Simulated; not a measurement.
# Ni3Ir, from a guessed structure to a relaxed one, part 2 of 2

This structure for Ni3Ir is made up. Its elements were placed in a known structure type with a cell scaled to their sizes. What cell does the guess relax to, and how far off was it?

DFT, PBEsol, plane-wave PAW, files of the set soft_1, scalar-relativistic, ferromagnetic start, cell and ions relaxed at zero pressure; PAW set soft_1 (the session's first sound run).

So far: The structure; Relaxing cell and atoms. The relaxed cell has a = 3.566 Å (conventional setting).

**3. Electronic structure of the relaxed cell**

With the geometry fixed, one more self-consistent run, with a narrower smearing and the mesh shown in its input, gives the bands, and its pressure, and its forces where symmetry allows any, show how far the geometry depends on these settings.

This step: DFT, PBEsol, plane-wave PAW, files of the set soft_1, scalar-relativistic, no spin, bands and density of states at the relaxed cell; PAW set soft_1.

input.yaml reads:

```yaml
crystal:
  lattice:
    - [3.5662290404, 0.0, 0.0]
    - [0.0, 3.5662290404, 0.0]
    - [0.0, 0.0, 3.5662290404]
  atoms:
    - { symbol: Ir, position: [0.0, 0.0, 0.0] }
    - { symbol: Ni, position: [0.5, 0.5, 0.0] }
    - { symbol: Ni, position: [0.0, 0.5, 0.5] }
    - { symbol: Ni, position: [0.5, 0.0, 0.5] }
kpoints:
  mp_grid: { grid: [10, 10, 10] }
  band_path:
    path:
      - [[0.0, 0.0, 0.0], [0.0, 0.5, 0.0], [0.5, 0.5, 0.0], [0.0, 0.0, 0.0], [0.5, 0.5, 0.5], [0.0, 0.5, 0.0]]
      - [[0.5, 0.5, 0.0], [0.5, 0.5, 0.5]]
    npoints: 13
scf:
  occupations: { method: fermi_dirac, width: 0.03 }
  n_extra_bands: 8
hamiltonian:
  xc: pbesol
  pseudopotentials: { kind: paw, paw: { folder: soft_1 }, xc_functional: pbe }
output:
  forces: true
  stress: true
  write_bands: true
  dos: { projected: true }
  write_density: true
  write_potential: true
  elf: true
  volumetric_format: npy
```

Run with:

```bash
$ dft run input.yaml --threads 4 --pin off --max-ram 8192MiB --backend cpu --events-out ev --progress --plain --runs-dir out
```

Numbers of over 12 decimals in the logs are rounded to 6 here.

The log of the run:

```text
[...]
Crystal: 4 atoms, lattice volume = 45.355 Å³
Basis set: ecut = 420 eV, 895 PW (Γ), exchange–correlation on 48×48×48 points (8 copies of the dense FFT grid, shifted against one another)
Bands: 44, of which v1, the nominal top of the filled ones, is band 36 counted from 1 (35 counted from 0)
Symmetry: 48 space group operations
[...]
k-points: 56 of 1000
[...]
SCF iter   1: F=—  HF=-29218.794698 eV  |F-HF|=—  |Δ(HF+E_count)|=         —  Δρ=2.50e-1  dr2=3.73e1  ethr=3.10e-3  ⟨swp⟩=5.1  Hψ=8141  notcnv=0
[...]
SCF iter  10: F=-29215.218428 eV  HF=-29215.218428 eV  |F-HF|=1.93e-9  |Δ(HF+E_count)|=   9.15e-8  Δρ=5.95e-6  dr2=1.07e-8  ethr=1.41e-10  ⟨swp⟩=12.6  Hψ=16537  notcnv=0
SCF 1 converged in 10 iterations: F = -29215.218428 eV  dr2 = 1.07e-8
[...]
NSCF: frozen V_eff on 80 k-points
SCF converged after 10 iterations
Free energy (F): -29215.218428 eV
[...]
Internal energy: -29215.200059 eV  (E = F + TS)
E sigma→0 (E₀):  -29215.209244 eV
Entropy (-TS):   -0.018369 eV (-4.592 meV/atom)
Fermi energy:    20.752845 eV
[...]
--- Stress (GPa, compression-positive) ---
       -0.135428      -0.000000       0.000000
       -0.000000      -0.135428      -0.000000
        0.000000       0.000000      -0.135428
  P = ⅓ Tr σ = -0.1354 GPa (-1.354 kbar)
--- Band table (eV; the first three rows and the last of 56) ---
  k-point 0: bands = [... 32 lower, 21.1645, 21.1645, 21.8052, 21.8052, 21.8052, 22.9990, 22.9990, 22.9990, ... 4 higher]
  k-point 1: bands = [... 32 lower, 21.0385, 21.1000, 21.3253, 21.3253, 21.7984, 22.4826, 23.7146, 23.7146, ... 4 higher]
  k-point 2: bands = [... 32 lower, 20.6025, 20.7943, 20.7943, 20.9383, 21.4593, 21.7813, 24.9251, 24.9251, ... 4 higher]
  k-point 55: bands = [... 32 lower, 20.4263, 20.4263, 20.4263, 21.0846, 21.0846, 21.0846, 21.2451, 21.2451, ... 4 higher]
```

Run time: 3.5 s. Hardware: 4 threads of Arm Neoverse V1, shared host; peak memory 0.42 GiB; 12 s of CPU time.

Reading the cycles: dr2 is the Hartree energy of the density residual (eV), the measure of convergence; HF is the Harris–Foulkes estimate of the energy, which meets the free energy F at convergence.

Numbers from this step:

- free energy: -29215.2184 eV
- energy at zero smearing: -29215.2092 eV
- smearing term TS: 0.01837 eV
- Fermi energy: 20.75 eV
- pressure: -0.1354 GPa

bands.tsv at the labelled points (eV, zero at the Fermi level; the bands that come nearest the Fermi level along the path):

```tsv
point	band 32	band 33	band 34	band 35	band 36	band 37	band 38	band 39
Γ	-0.17	0.41	0.41	1.05	1.05	1.05	2.25	2.25
X	-1.13	-1.13	-0.80	-0.75	-0.19	-0.17	0.99	7.88
M	-1.39	-1.35	-1.08	-0.73	-0.73	1.07	1.07	2.07
Γ	-0.17	0.41	0.41	1.05	1.05	1.05	2.25	2.25
R	-0.38	-0.33	-0.33	-0.33	0.33	0.33	0.33	0.49
X	-1.13	-1.13	-0.80	-0.75	-0.19	-0.17	0.99	7.88
M	-1.39	-1.35	-1.08	-0.73	-0.73	1.07	1.07	2.07
R	-0.38	-0.33	-0.33	-0.33	0.33	0.33	0.33	0.49
```

Counts of states for the cell as run, both spins, by energy window (eV from the Fermi level): Near the top, bands beyond those computed are missing, so counts there can be too low.

| from | to | total |
| --- | --- | --- |
| -8 | -7 | 0.58 |
| -7 | -6 | 0.84 |
| -6 | -5 | 3.45 |
| -5 | -4 | 5.10 |
| -4 | -3 | 3.78 |
| -3 | -2 | 9.16 |
| -2 | -1 | 7.79 |
| -1 | 0 | 7.77 |
| 0 | 1 | 4.12 |
| 1 | 2 | 0.95 |
| 2 | 3 | 0.83 |
| 3 | 4 | 1.16 |
| 4 | 5 | 0.89 |
| 5 | 6 | 0.69 |

Below -8 eV lie 32.4 more states.

Electrostatic potential energy in the ac plane at fractional y = 0.000, with atoms of Ir and Ni within 0.2 Å of it. With pseudopotentials it is smooth inside the atoms' cores, unlike the true potential.

Ten even steps from '0' (-52 eV) to '9' (24 eV), each cell a mean:
```
00158999998410
01368999998631
34689999999864
78899877789988
99997667668999
99987689867999
99986799977999
99986799867999
99997677668999
88998766779988
45789988899865
12479999998631
00258999998410
00148999997300
```
Columns run along a (3.6 Å; values clipped at the 3rd and 97th percentile), rows up along c (3.6 Å). Atoms in or near the plane, at fractional coordinates: Ir at (0.00, 0.00), Ni at (0.50, 0.50).

ELF in the ac plane at fractional y = 0.000, with atoms of Ir and Ni within 0.2 Å of it. It is the smooth field of the valence electrons, not physical close to the nuclei.

Values, 14 rows by 14 columns, each cell a mean:
```
0.49 0.55 0.58 0.46 0.31 0.27 0.24 0.23 0.25 0.27 0.34 0.50 0.58 0.54
0.59 0.57 0.51 0.38 0.30 0.28 0.23 0.21 0.24 0.28 0.31 0.41 0.52 0.58
0.54 0.49 0.39 0.33 0.31 0.24 0.19 0.17 0.19 0.26 0.31 0.34 0.41 0.50
0.36 0.33 0.31 0.31 0.25 0.18 0.19 0.21 0.19 0.19 0.27 0.31 0.31 0.34
0.27 0.27 0.29 0.24 0.18 0.22 0.36 0.45 0.33 0.20 0.19 0.26 0.28 0.27
0.24 0.25 0.24 0.18 0.20 0.39 0.72 0.84 0.66 0.33 0.19 0.19 0.24 0.25
0.22 0.23 0.20 0.17 0.24 0.53 0.90 0.96 0.84 0.45 0.21 0.17 0.21 0.23
0.24 0.24 0.23 0.18 0.21 0.43 0.78 0.90 0.72 0.36 0.19 0.19 0.23 0.24
0.26 0.27 0.28 0.23 0.18 0.24 0.43 0.53 0.39 0.22 0.18 0.24 0.28 0.27
0.32 0.31 0.30 0.30 0.23 0.18 0.21 0.24 0.20 0.18 0.25 0.31 0.30 0.31
0.50 0.45 0.37 0.32 0.30 0.23 0.18 0.17 0.18 0.24 0.31 0.33 0.38 0.46
0.59 0.57 0.49 0.37 0.30 0.28 0.23 0.20 0.24 0.29 0.31 0.39 0.51 0.58
0.52 0.56 0.57 0.45 0.31 0.27 0.24 0.23 0.25 0.27 0.33 0.49 0.57 0.55
0.41 0.52 0.59 0.50 0.32 0.26 0.24 0.22 0.24 0.27 0.36 0.54 0.59 0.49
```
Columns run along a (3.6 Å), rows up along c (3.6 Å). Atoms in or near the plane, at fractional coordinates: Ir at (0.00, 0.00), Ni at (0.50, 0.50).

Valence density in the ac plane at fractional y = 0.000, with atoms of Ir and Ni within 0.2 Å of it. It is the smooth field of the valence electrons, not physical close to the nuclei.

Ten steps, logarithmic in the rise over the least value, from '_' (0 e/Å³) to '@' (55 e/Å³), each cell a mean:
```
**++==--..__________..--++++
++++--::____________..::==++
----::..______________..::--
......____....::....____....
________..--==++==::..______
________::++##%%##==..______
________--**@@@@%%++::______
________::++%%@@##==..______
________..--++**++--..______
....______..::--::..______..
--::::..______________..::--
++==--::____________..::--==
**++==::..__________..--++++
****++--..__________..--++**
```
Columns run along a (3.6 Å), rows up along c (3.6 Å). Atoms in or near the plane, at fractional coordinates: Ir at (0.00, 0.00), Ni at (0.50, 0.50).

**4. Results**

```yaml
space_group_relaxed: Pm-3m
conventional_cell: a = 3.566, b = 3.566, c = 3.566 Å; α = 90.0°, β = 90.0°, γ = 90.0°
volume_per_atom: 11.34 Å³ (guess 9.66)
total_moment: 0.00 μB in the cell of 4 atoms
```

**Reading.** Ni3Ir relaxes to Pm-3m with a = 3.566, b = 3.566 and c = 3.566 Å. The guessed volume was 15 % too small. The space group Pm-3m was held in the relaxation, so the end point is a stationary structure within it and may be a saddle against distortions or other arrangements. The moments died out from this one start and weren't seeded again at the relaxed cell. Bands cross the Fermi level, so it is a metal or semimetal at this level. The electron count is odd, which forces that without spin polarisation or a larger cell. On the 10×10×10 mesh with the narrower smearing (relaxed on 8×8×8) the forces vanish, as symmetry may demand, and the largest stress component is 0.135 GPa, against the relaxation's thresholds of 0.015 eV/Å and 0.05 GPa. The cutoff wasn't tested. Spin-orbit coupling is left out, which can matter for elements this heavy. No dispersion term is used, so weakly bound directions may come out too long. Nothing here tests whether the compound is stable against decomposition.

[Logs are printed without paths, hosts, clocks, repeated set-up lines and the standing remarks that a program may print on its own settings, such as how far it seeks lower states.]

[Hosts, paths, dates, database ids (printed as entryN), source tags and the programs' standing remarks are cut or masked in the printed files.]
